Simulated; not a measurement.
# Graphene on MoSe2: bands of a van der Waals stack, part 2 of 3

Wanted: the spectral function of graphene on MoSe2 in each sheet's zone.

DFT, PBEsol, plane-wave PAW, default files, scalar-relativistic.

So far: The starting structure; Effective bands.

## 2. Effective bands (continued)

A(k,E), bottom over k along the path and E. Zero: Fermi level.

Ten even steps from '0' (0.02 eV⁻¹) to '9' (2.17 eV⁻¹), each cell a mean:
```
434432232332333321344332332224
010121111003331011100123222221
111235500031012101011100000001
023133343411001432434554456530
654864467554334467543345445666
136545544678997742476544334421
531000012100000145300110110035
000000000000000000000000000000
000000000000000000000000000000
000000000000000000000000000000
110111221123332111111110000011
234454322455555643332222222222
744521124542123344242121112357
155135344200001122423345544551
855455630013651101234644456537
011332111123123010022132221351
147852210131112311236433224332
765112222310000232333578885446
942101124100000033321135422589
542232452100000114413321269655
122000200000000000110111320111
544433134511111353233246435544
```
Columns: k along the path (Å⁻¹) from 0 to 4.01; rows upwards: E (eV) from -5.7 to 3.61.

Peaks of A(k,E) at the labelled points: for each region the eleven nearest the zero at most, each over 6 % of that point's highest, and the highest may be left out; weight and spread sum the levels within three half widths or 0.3 eV, so near peaks share levels. Peaks of the spectral function, the first 40 of 73 rows:

| point | weight on | E (eV) | A (1/eV) | weight near the peak | rms spread of levels (eV) |
| --- | --- | --- | --- | --- | --- |
| K | total | -2.46 | 5.824 | 0.947 | 0.012 |
| K | total | -1.7 | 4.353 | 1.092 | 0.121 |
| K | total | -1.46 | 2.907 | 1.092 | 0.121 |
| K | total | -0.7 | 0.787 | 0.112 | 0 |
| K | total | 0 | 12.52 | 1.962 | 0 |
| K | total | 0.94 | 3.311 | 0.597 | 0.035 |
| K | total | 1.6 | 3.06 | 0.845 | 0.084 |
| K | total | 1.66 | 2.971 | 0.845 | 0.084 |
| K | total | 1.86 | 0.816 | 0.845 | 0.084 |
| K | total | 2.6 | 0.893 | 0.197 | 0.11 |
| K | total | 3.32 | 3.275 | 0.517 | 0.001 |
| K | top | 0 | 12.38 | 1.945 | 0 |
| K | bottom | -2.46 | 5.805 | 0.945 | 0.012 |
| K | bottom | -1.7 | 4.235 | 1.068 | 0.121 |
| K | bottom | -1.46 | 2.846 | 1.068 | 0.121 |
| K | bottom | -0.72 | 0.724 | 0.112 | 0 |
| K | bottom | 0.94 | 3.238 | 0.591 | 0.035 |
| K | bottom | 1.6 | 3.013 | 0.837 | 0.085 |
| K | bottom | 1.66 | 2.932 | 0.837 | 0.085 |
| K | bottom | 1.86 | 0.804 | 0.837 | 0.085 |
| K | bottom | 2.36 | 0.43 | 0.197 | 0.11 |
| K | bottom | 2.6 | 0.888 | 0.197 | 0.11 |
| K | bottom | 3.32 | 3.236 | 0.511 | 0.001 |
| Γ | total | -5.64 | 0.96 | 0.154 | 0 |
| Γ | total | -3.52 | 1.169 | 0.175 | 0.048 |
| Γ | total | -3 | 12.86 | 2.043 | 0.017 |
| Γ | total | -2.58 | 5.396 | 0.843 | 0.008 |
| Γ | total | -1.42 | 1.268 | 0.41 | 0.051 |
| Γ | total | -1.32 | 2.012 | 0.41 | 0.051 |
| Γ | total | -1.02 | 3.623 | 0.573 | 0 |
| Γ | total | 1.3 | 6.758 | 1.055 | 0.001 |
| Γ | total | 1.72 | 2.145 | 0.327 | 0 |
| Γ | total | 2.92 | 2.222 | 0.341 | 0.001 |
| Γ | total | 3.44 | 2.482 | 0.366 | 0.001 |
| Γ | top | -3 | 12.73 | 1.999 | 0 |
| Γ | bottom | -5.64 | 0.955 | 0.154 | 0 |
| Γ | bottom | -3.52 | 1.051 | 0.175 | 0.048 |
| Γ | bottom | -2.88 | 0.425 | 0.044 | 0.007 |
| Γ | bottom | -2.58 | 5.005 | 0.809 | 0.008 |
| Γ | bottom | -1.42 | 1.253 | 0.41 | 0.051 |

The DOS has structure finer than the step of the table below, so its rows give means over 1 eV, whole bins alone (the curve runs from -21.3 to 3.33 eV). Peaks (eV: height): total -13.2: 19.8, -5.5: 21.2, -4.5: 19.4, 1.6: 25.1; C 2p -6.9: 7.65, -6.4: 10.2, -5.5: 6.69, -4.8: 5.58; Se 4p -5.6: 9.48, -4.5: 9.99, -3.8: 8.96, -2.5: 9.91; Mo 4d -2.4: 5.45, -1.4: 7.30, 1.2: 11.6, 1.6: 13.3; C 2s -18.3: 2.36, -17.6: 2.26, -16.0: 2.22, -15.0: 2.44.

* holds the states left over by the projection beside any projected weight of its own. Table of DOS by E, zero at the Fermi level; means over each step; 7 of 8 lines; values in states/eV/cell:

| E (eV) | total | C 2p | Se 4p | Mo 4d | C 2s | Se 4s | Mo 5p* |
| --- | --- | --- | --- | --- | --- | --- | --- |
| -20 | 0.0397 | 8.9e-4 | 2.9e-5 | 0 | 0.0383 | 0 | 0 |
| -19 | 1.94 | 0.248 | 8.5e-4 | 2.5e-5 | 1.66 | 3.1e-4 | 3.4e-6 |
| -18 | 2.29 | 0.651 | 3.6e-4 | 2.5e-5 | 1.60 | 2.4e-4 | 3.9e-6 |
| -17 | 2.26 | 0.835 | 1.9e-4 | 2.7e-5 | 1.39 | 2.3e-4 | 4.0e-6 |
| -16 | 2.22 | 0.941 | 1.3e-4 | 3.7e-5 | 1.24 | 3.5e-4 | 3.8e-6 |
| -15 | 3.64 | 1.07 | 0.0307 | 0.0103 | 1.27 | 0.810 | 0.00423 |
| -14 | 7.73 | 1.04 | 0.201 | 0.239 | 1.27 | 4.38 | 0.0508 |
| -13 | 11.1 | 1.18 | 0.185 | 1.04 | 0.622 | 7.87 | 0.0583 |
| -12 | 2.48 | 1.62 | 2.4e-4 | 3.2e-4 | 0.826 | 0.00181 | 0.00656 |
| -11 | 2.33 | 1.60 | 1.8e-4 | 3.5e-5 | 0.712 | 1.3e-4 | 0.0208 |
| -10 | 2.60 | 2.00 | 1.9e-4 | 1.8e-5 | 0.574 | 4.1e-5 | 0.0227 |
| -9 | 2.77 | 2.28 | 1.9e-4 | 1.4e-5 | 0.462 | 2.3e-5 | 0.0213 |
| -8 | 3.51 | 3.03 | 0.0148 | 0.00291 | 0.425 | 0.00157 | 0.0352 |
| -7 | 5.83 | 5.07 | 0.283 | 0.0696 | 0.288 | 0.0106 | 0.0756 |
| -6 | 14.9 | 5.94 | 5.69 | 2.38 | 0.180 | 0.190 | 0.169 |
| -5 | 12.0 | 4.39 | 4.78 | 2.11 | 0.105 | 0.306 | 0.150 |
| -4 | 15.5 | 4.08 | 6.96 | 3.57 | 0.0477 | 0.419 | 0.195 |
| -3 | 12.4 | 3.30 | 5.24 | 3.48 | 0.00638 | 0.163 | 0.143 |
| -2 | 14.4 | 2.52 | 7.38 | 3.93 | 7.5e-4 | 0.210 | 0.252 |
| -1 | 7.94 | 0.831 | 2.53 | 4.32 | 1.6e-4 | 0.0641 | 0.138 |
| 0 | 0.230 | 0.218 | 0.00303 | 0.00687 | 0 | 1.4e-4 | 0.00193 |
| 1 | 9.86 | 1.32 | 2.54 | 5.56 | 3.6e-4 | 0.0771 | 0.270 |
| 2 | 17.0 | 2.90 | 5.10 | 7.79 | 4.5e-4 | 0.350 | 0.673 |

Sums over each group's atoms; a table of it gives point samples, which can step over narrow peaks. The DOS of the group by E, zero at the Fermi level; values in states/eV:

| E (eV) | upper: C 2p | lower: Se 4p | lower: Mo 4d | upper: C 2s | lower: Se 4s | lower: Mo 5s |
| --- | --- | --- | --- | --- | --- | --- |
| -20 | 0 | 0 | 0 | 7.4e-5 | 0 | 0 |
| -19 | 0.248 | 9.5e-4 | 2.7e-5 | 1.83 | 3.5e-4 | 8.9e-5 |
| -18 | 0.455 | 2.6e-4 | 1.8e-5 | 1.15 | 1.7e-4 | 1.1e-5 |
| -17 | 0.921 | 2.1e-4 | 2.9e-5 | 1.52 | 2.5e-4 | 1.9e-5 |
| -16 | 1.56 | 2.2e-4 | 5.9e-5 | 2.08 | 5.3e-4 | 5.1e-5 |
| -15 | 1.90 | 0.0257 | 0.00786 | 2.24 | 0.956 | 0.549 |
| -14 | 1.18 | 0.198 | 0.162 | 1.52 | 4.58 | 0.601 |
| -13 | 1.10 | 0.185 | 1.84 | 0.479 | 12.1 | 0.0879 |
| -12 | 1.10 | 1.4e-4 | 5.0e-5 | 0.545 | 3.1e-4 | 3.8e-5 |
| -11 | 1.36 | 1.6e-4 | 2.5e-5 | 0.635 | 8.9e-5 | 1.6e-5 |
| -10 | 3.34 | 2.6e-4 | 2.9e-5 | 0.850 | 6.5e-5 | 2.6e-5 |
| -9 | 2.91 | 2.1e-4 | 1.6e-5 | 0.618 | 2.4e-5 | 1.7e-5 |
| -8 | 3.95 | 0.00210 | 3.6e-4 | 0.523 | 2.3e-4 | 2.5e-4 |
| -7 | 5.47 | 0.0924 | 0.0219 | 0.310 | 0.00436 | 0.00692 |
| -6 | 3.76 | 5.51 | 2.38 | 0.0512 | 0.200 | 0.444 |
| -5 | 3.17 | 2.96 | 1.14 | 0.0738 | 0.127 | 0.0302 |
| -4 | 3.44 | 5.54 | 2.30 | 0.0546 | 0.231 | 0.114 |
| -3 | 2.66 | 5.72 | 3.49 | 8.6e-4 | 0.153 | 0.0709 |
| -2 | 2.50 | 7.41 | 2.79 | 7.5e-4 | 0.190 | 0.0581 |
| -1 | 1.50 | 2.61 | 5.32 | 1.5e-4 | 0.0565 | 0.0724 |
| 0 | 0.640 | 0.00535 | 0.00462 | 4.7e-6 | 3.9e-4 | 2.8e-4 |
| 1 | 1.38 | 2.98 | 5.89 | 5.5e-4 | 0.0819 | 0.133 |
| 2 | 2.08 | 5.69 | 7.58 | 5.8e-4 | 0.428 | 0.0881 |
| 3 | 1.04 | 2.95 | 2.60 | 2.0e-4 | 0.183 | 0.00114 |

This run's widths, added to any smearing of the DOS itself: Gaussian 0.45 eV, Lorentzian 0.1 eV. Table of intensity by binding energy, zero at the Fermi level; values in % of the maximum within 13 eV:

| binding energy (eV) | 21.2 eV | 100 eV | 250 eV | 1486.7 eV | 8047.8 eV |
| --- | --- | --- | --- | --- | --- |
| 0 | 3.12 | 2.84 | 2.55 | 1.45 | 0.367 |
| 2 | 70.6 | 39.0 | 81.8 | 75.0 | 23.0 |
| 4 | 81.9 | 58.3 | 85.2 | 71.9 | 23.7 |
| 6 | 85.6 | 74.7 | 77.9 | 58.0 | 19.2 |
| 8 | 34.8 | 55.1 | 27.5 | 3.37 | 0.718 |
| 10 | 27.1 | 52.3 | 30.3 | 4.10 | 0.898 |
| 12 | - | 42.4 | 29.1 | 5.72 | 2.44 |
| 14 | - | 65.3 | 75.1 | 56.4 | 54.5 |
| 16 | - | 59.8 | 47.2 | 8.07 | 1.87 |
| 18 | - | 52.0 | 43.8 | 7.47 | 1.43 |
| 20 | - | 2.19 | 1.97 | 0.409 | 0.127 |

Maxima picked by a test of local sharpness, so broad peaks and shoulders can be missing; peaks within 0.45 eV of a curve's cut are left out. Valence peaks, by row, the first 40 of 53 rows:

| photon energy (eV) | binding energy (eV) | height (% of the maximum within 13 eV) | main shell | its share (%) |
| --- | --- | --- | --- | --- |
| 21.2 | 10 | 27.41 | C 2p | 93.96 |
| 21.2 | 9.05 | 27.3 | C 2p | 95.09 |
| 21.2 | 6.25 | 88.82 | C 2p | 77.15 |
| 21.2 | 5.6 | 100 | C 2p | 54.48 |
| 21.2 | 4.4 | 84.94 | C 2p | 49.92 |
| 21.2 | 3.65 | 90.87 | C 2p | 45.47 |
| 21.2 | 2.4 | 85.84 | C 2p | 36.93 |
| 21.2 | 1.5 | 69.21 | Mo 4d | 53.5 |
| 100 | 18.8 | 57.11 | C 2s | 91.9 |
| 100 | 18.25 | 56.77 | C 2s | 87.1 |
| 100 | 17.6 | 57.45 | C 2s | 82.77 |
| 100 | 16.85 | 58.42 | C 2s | 78.95 |
| 100 | 15.95 | 60.64 | C 2s | 75.53 |
| 100 | 14.95 | 67.1 | C 2s | 71.04 |
| 100 | 14.1 | 67.11 | C 2s | 66.81 |
| 100 | 13.2 | 53.12 | Se 4s | 37.85 |
| 100 | 12.4 | 62.76 | C 2s | 52.6 |
| 100 | 10 | 52.84 | C 2p | 60.76 |
| 100 | 6.4 | 100 | C 2p | 88.42 |
| 100 | 5.5 | 80.71 | C 2p | 85.23 |
| 100 | 4.3 | 63.11 | C 2p | 84.59 |
| 100 | 3.6 | 59.21 | C 2p | 86.96 |
| 250 | 18.85 | 50.4 | C 2s | 96.84 |
| 250 | 18.3 | 48.52 | C 2s | 94.71 |
| 250 | 17.6 | 47.59 | C 2s | 92.54 |
| 250 | 16.85 | 47.15 | C 2s | 90.59 |
| 250 | 15.95 | 47.91 | C 2s | 88.54 |
| 250 | 14.9 | 57.87 | C 2s | 75.5 |
| 250 | 13.2 | 106.8 | Se 4s | 62.86 |
| 250 | 11.3 | 34.39 | C 2s | 73.69 |
| 250 | 10 | 30.59 | C 2s | 62.6 |
| 250 | 5.6 | 99.21 | Mo 4d | 39.76 |
| 250 | 4.4 | 90.15 | Mo 4d | 40.28 |
| 250 | 3.65 | 97.32 | Mo 4d | 51.09 |
| 250 | 2.4 | 100 | Mo 4d | 51.56 |
| 250 | 1.4 | 96.63 | Mo 4d | 71.38 |
| 1487 | 18.85 | 8.748 | C 2s | 98.04 |
| 1487 | 17.6 | 8.039 | C 2s | 96.28 |
| 1487 | 16.85 | 7.922 | C 2s | 94.74 |
| 1487 | 15.95 | 8.201 | C 2s | 90.89 |

From the Fermi level. Planar mean, electrostatic potential against z:

| z (Å) | planar mean, electrostatic potential (eV) |
| --- | --- |
| 0.0 | 4.52 |
| 0.5 | 4.59 |
| 1.0 | 4.65 |
| 1.5 | 4.66 |
| 2.0 | 4.66 |
| 2.5 | 4.66 |
| 3.0 | 4.66 |
| 3.5 | 4.65 |
| 4.0 | 4.65 |
| 4.5 | 4.62 |
| 5.0 | 4.49 |
| 5.5 | 3.88 |
| 6.0 | 1.01 |
| 6.5 | -4.34 |
| 7.0 | -5.55 |
| 7.5 | -6.06 |
| 8.0 | -9.80 |
| 8.5 | -17.5 |
| 9.0 | -13.1 |
| 9.5 | -6.36 |
| 10.0 | -5.74 |
| 10.5 | -4.98 |
| 11.0 | -1.25 |
| 11.5 | 3.29 |
| 12.0 | 4.00 |
| 12.5 | 2.68 |
| 13.0 | -5.36 |
| 13.5 | -26.6 |
| 14.0 | -14.8 |
| 14.5 | 0.897 |
| 15.0 | 3.79 |
| 15.5 | 4.28 |
| 16.0 | 4.37 |
| 16.5 | 4.38 |
| 17.0 | 4.39 |
| 17.5 | 4.39 |
| 18.0 | 4.39 |
| 18.5 | 4.39 |
| 19.0 | 4.39 |
| 19.5 | 4.39 |
| 20.0 | 4.45 |

The intensity has structure finer than the step of the table below, so its rows give means over 1 eV, whole bins alone (the curve runs from -21.3 to 1.43 eV). Peaks (eV: height): C K -12.4: 31.9, -6.4: 99.9; C K, E along x -12.4: 47.8, -10.0: 53.5, -6.4: 109; C K, E along y -12.4: 47.8, -10.0: 53.5, -6.4: 109; C K, E along z -2.5: 133; Se K-beta valence -3.6: 100.0.

Shapes are the site's partial DOS without matrix elements, which overweights lines from ligand s bands. The intensity by emission energy less the core level's binding energy, zero at the Fermi level; means over each step; 7 of 10 lines; values in % of the unpolarised maximum:

| emission energy less the core level's binding energy (eV) | C K | C K, E along x | C K, E along y | C K, E along z | Se K-beta valence | Se K-beta valence, E along x | Se K-beta valence, E along y |
| --- | --- | --- | --- | --- | --- | --- | --- |
| -20 | 0.288 | 0.414 | 0.414 | 0.0357 | 1.12 | 1.10 | 1.10 |
| -19 | 3.87 | 5.78 | 5.78 | 0.0421 | 1.30 | 1.28 | 1.28 |
| -18 | 9.09 | 13.6 | 13.6 | 0.0490 | 1.54 | 1.52 | 1.52 |
| -17 | 12.1 | 18.1 | 18.1 | 0.0573 | 1.87 | 1.86 | 1.86 |
| -16 | 14.2 | 21.3 | 21.3 | 0.0710 | 2.42 | 2.43 | 2.43 |
| -15 | 16.3 | 24.4 | 24.4 | 0.183 | 3.38 | 3.47 | 3.47 |
| -14 | 15.3 | 22.6 | 22.6 | 0.557 | 4.66 | 4.84 | 4.84 |
| -13 | 18.4 | 27.4 | 27.4 | 0.491 | 5.18 | 5.31 | 5.31 |
| -12 | 24.6 | 36.9 | 36.9 | 0.181 | 5.22 | 5.26 | 5.26 |
| -11 | 22.8 | 34.1 | 34.1 | 0.244 | 6.12 | 6.16 | 6.16 |
| -10 | 29.4 | 44.0 | 44.0 | 0.387 | 8.19 | 8.28 | 8.28 |
| -9 | 33.1 | 49.2 | 49.2 | 0.821 | 12.2 | 12.4 | 12.4 |
| -8 | 45.9 | 59.6 | 59.6 | 18.6 | 20.6 | 21.3 | 21.3 |
| -7 | 77.0 | 79.6 | 79.6 | 71.6 | 39.3 | 41.6 | 41.6 |
| -6 | 83.0 | 84.9 | 84.9 | 79.2 | 68.8 | 71.8 | 71.8 |
| -5 | 65.0 | 55.7 | 55.7 | 83.5 | 89.2 | 87.3 | 87.3 |
| -4 | 58.7 | 42.1 | 42.1 | 91.9 | 98.7 | 93.9 | 93.9 |
| -3 | 49.0 | 18.2 | 18.2 | 111 | 99.0 | 92.5 | 92.5 |
| -2 | 35.7 | 0.800 | 0.800 | 105 | 88.2 | 79.7 | 79.7 |
| -1 | 13.7 | 0.321 | 0.321 | 40.4 | 58.5 | 53.1 | 53.1 |
| 0 | 2.40 | 0.194 | 0.194 | 6.42 | 30.4 | 27.9 | 27.9 |

Sums over each group's atoms; left-over states aren't shared out by site. Site centres, by row:

| group | element | shell | occupied states | centre of occupied part (eV) | centre up to the window's top (eV) |
| --- | --- | --- | --- | --- | --- |
| upper | C | 2s | 12.72 | -14.51 | -14.5 |
| upper | C | 2p | 42.75 | -7.468 | -6.374 |
| lower | Se | 4s | 14.42 | -12.59 | -12 |
| lower | Se | 4p | 33.29 | -3.793 | -2.373 |
| lower | Mo | 5s | 2.058 | -9.725 | -8.546 |
| lower | Mo | 4d | 21.17 | -3.756 | -1.351 |

Window up to 3.3 eV. Shell moments, by row:

| element | shell | occupied states an atom | centre of occupied part (eV) | rms width of occupied part (eV) | centre up to the window's top (eV) | rms width up to the window's top (eV) |
| --- | --- | --- | --- | --- | --- | --- |
| Se | 4s | 1.802 | -12.59 | 2.86 | -12 | 4.016 |
| Se | 4p | 4.162 | -3.793 | 1.904 | -2.373 | 3.031 |
| Mo | 5s | 0.5145 | -9.725 | 4.888 | -8.546 | 5.771 |
| Mo | 5p* | 0.3359 | -4.981 | 3.472 | -1.544 | 4.338 |
| Mo | 4d | 5.292 | -3.756 | 2.878 | -1.351 | 3.545 |
| C | 2s | 0.9083 | -14.51 | 3.639 | -14.5 | 3.642 |
| C | 2p | 3.054 | -7.468 | 4.137 | -6.374 | 4.933 |

Shapes are the site's partial DOS without matrix elements, which overweights lines from ligand s bands. Emission peaks, by row:

| line | energy (eV) | height (%) |
| --- | --- | --- |
| C K | -12.4 | 32.04 |
| C K | -10 | 35.88 |
| C K | -9.05 | 36.36 |
| C K | -6.4 | 100 |
| C K | -5.5 | 77.83 |
| C K | -4.3 | 60.82 |
| C K | -3.6 | 58.65 |
| C K | -2.55 | 45.63 |
| C K, E along x | -12.4 | 47.97 |
| C K, E along x | -11.25 | 41.38 |
| C K, E along x | -10 | 53.63 |
| C K, E along x | -9.05 | 54.19 |
| C K, E along x | -7.9 | 67.1 |
| C K, E along x | -6.4 | 109.1 |
| C K, E along x | -5.5 | 73.47 |
| C K, E along x | -4.3 | 48.95 |
| C K, E along y | -12.4 | 47.97 |
| C K, E along y | -11.25 | 41.38 |
| C K, E along y | -10 | 53.63 |
| C K, E along y | -9.05 | 54.19 |
| C K, E along y | -7.9 | 67.1 |
| C K, E along y | -6.4 | 109.1 |
| C K, E along y | -5.5 | 73.47 |
| C K, E along y | -4.3 | 48.95 |
| C K, E along z | -6.9 | 75.1 |
| C K, E along z | -6.3 | 82.66 |
| C K, E along z | -5.55 | 86.7 |
| C K, E along z | -4.75 | 90.88 |
| C K, E along z | -3.55 | 104.9 |
| C K, E along z | -2.5 | 132.6 |
| Se K-beta valence | -3.6 | 100 |
| Se K-beta valence, E along x | -3.65 | 95.36 |
| Se K-beta valence, E along y | -3.65 | 95.36 |
| Se K-beta valence, E along z | -2.6 | 113.8 |
| Se L3-N1 | -13.3 | 100 |
| Se L3-N1 | -4.45 | 7.023 |
| Mo L-beta2 | -13.2 | 15.31 |
| Mo L-beta2 | -2.25 | 100 |

The spectra weight each projected shell by its atomic cross section (Dirac–Hartree–Slater) and angular factor, for unpolarised light with the analyser at 60° from the beam. Broadening, on top of any smearing of the DOS itself: a Gaussian of 0.45 eV and a Lorentzian of 0.1 eV plus 0 times the binding energy (full widths), Fermi edge at 77 K. Each atom is damped by exp[−depth/(λ cos θ)], θ = 60° from the normal, λ from the universal curve. Curves are cut 10 eV under the photon energy, above any shell that the free atom's threshold puts out of reach, or at the lower edge of the window: 11.2 eV at 21.2 eV, 21.3 eV at 100 eV, 21.3 eV at 250 eV, 21.3 eV at 1486.7 eV and 21.3 eV at 8047.8 eV. A star in tables and legends marks shells that hold the states left over by the projection (0.8 % of the filled ones), a stand-in for orbitals that the files don't project on. Dipole terms alone, which is rough above 3 keV; no background, satellites or final-state effects.

Share of each shell in the spectrum's area (%), by photon energy:

| shell | 21.2 eV | 100 eV | 250 eV | 1486.7 eV | 8047.8 eV |
| --- | --- | --- | --- | --- | --- |
| Se 4s | 0.0 | 2.7 | 8.8 | 24.9 | 58.9 |
| Se 4p | 16.8 | 2.4 | 13.4 | 35.9 | 29.0 |
| Mo 5s | 0.0 | 0.1 | 0.3 | 0.7 | 1.9 |
| Mo 4d | 22.9 | 1.1 | 24.5 | 27.1 | 6.1 |
| C 2s | 0.9 | 38.6 | 34.6 | 10.2 | 3.8 |
| C 2p | 59.3 | 55.1 | 18.4 | 1.0 | 0.1 |

Cross sections used, in Mb an electron:

| shell | 21.2 eV | 100 eV | 250 eV | 1486.7 eV | 8047.8 eV |
| --- | --- | --- | --- | --- | --- |
| Se 4s | - | 0.065 | 0.020 | 0.0011 | 3.3e-5 |
| Se 4p | 2.0 | 0.027 | 0.014 | 6.9e-4 | 7.5e-6 |
| Mo 5s | 0.022 | 0.014 | 0.0041 | 2.2e-4 | 7.6e-6 |
| Mo 4d | 5.0 | 0.021 | 0.040 | 8.4e-4 | 2.5e-6 |
| C 2s | 0.58 | 0.18 | 0.028 | 3.1e-4 | 2.0e-6 |
| C 2p | 2.7 | 0.079 | 0.0047 | 9.8e-6 | 1.2e-8 |

Regions along c: top from 11.9 to 20.4 Å, bottom from 0.1 to 11.9 Å.

States with weight above 0.08 nearest the zero at Γ of the zone, within the window kept, -6.0 to 3.6 eV (levels that the program groups as degenerate share a row):

| E (eV) | weight, total | weight, top | weight, bottom |
| --- | --- | --- | --- |
| -2.58 | 0.64 | 0.03 | 0.61 |
| -2.57 | 0.14 | 0.01 | 0.14 |
| -1.43 | 0.09 | 0.00 | 0.09 |
| -1.32 | 0.09 | 0.00 | 0.09 |
| -1.32 | 0.18 | 0.00 | 0.18 |
| -1.01 | 0.57 | 0.02 | 0.55 |
| 1.30 | 0.70 | 0.00 | 0.70 |
| 1.30 | 0.35 | 0.00 | 0.35 |
| 1.71 | 0.22 | 0.00 | 0.22 |
| 1.71 | 0.11 | 0.00 | 0.11 |

The largest force component on a free atom is 0.071 eV/Å, so the geometry isn't quite at rest for these settings. At the Fermi level the DOS is 0.77 states/eV a cell, a small value.

Cost of the run (SCF, states at listed k-points, fields at the nuclei and DOS, PBEsol, Mo2C7Se4, 26 atoms, k-mesh 6×6×1, cutoff 420 eV): 2.3 min of wall time on 8 threads of Arm Neoverse V1, shared host.

(Continued in part 3 of 3.)

[Logs are printed without paths, hosts, clocks, repeated set-up lines and the standing remarks that a program may print on its own settings, such as how far it seeks lower states.]

[Hosts, paths, dates, database ids (printed as entryN), source tags and the programs' standing remarks are cut or masked in the printed files.]

[Maps of the electrostatic potential energy from the program leave out the sawtooth potential of an applied field or a dipole correction, so their vacuum need not be flat; work functions include it.]
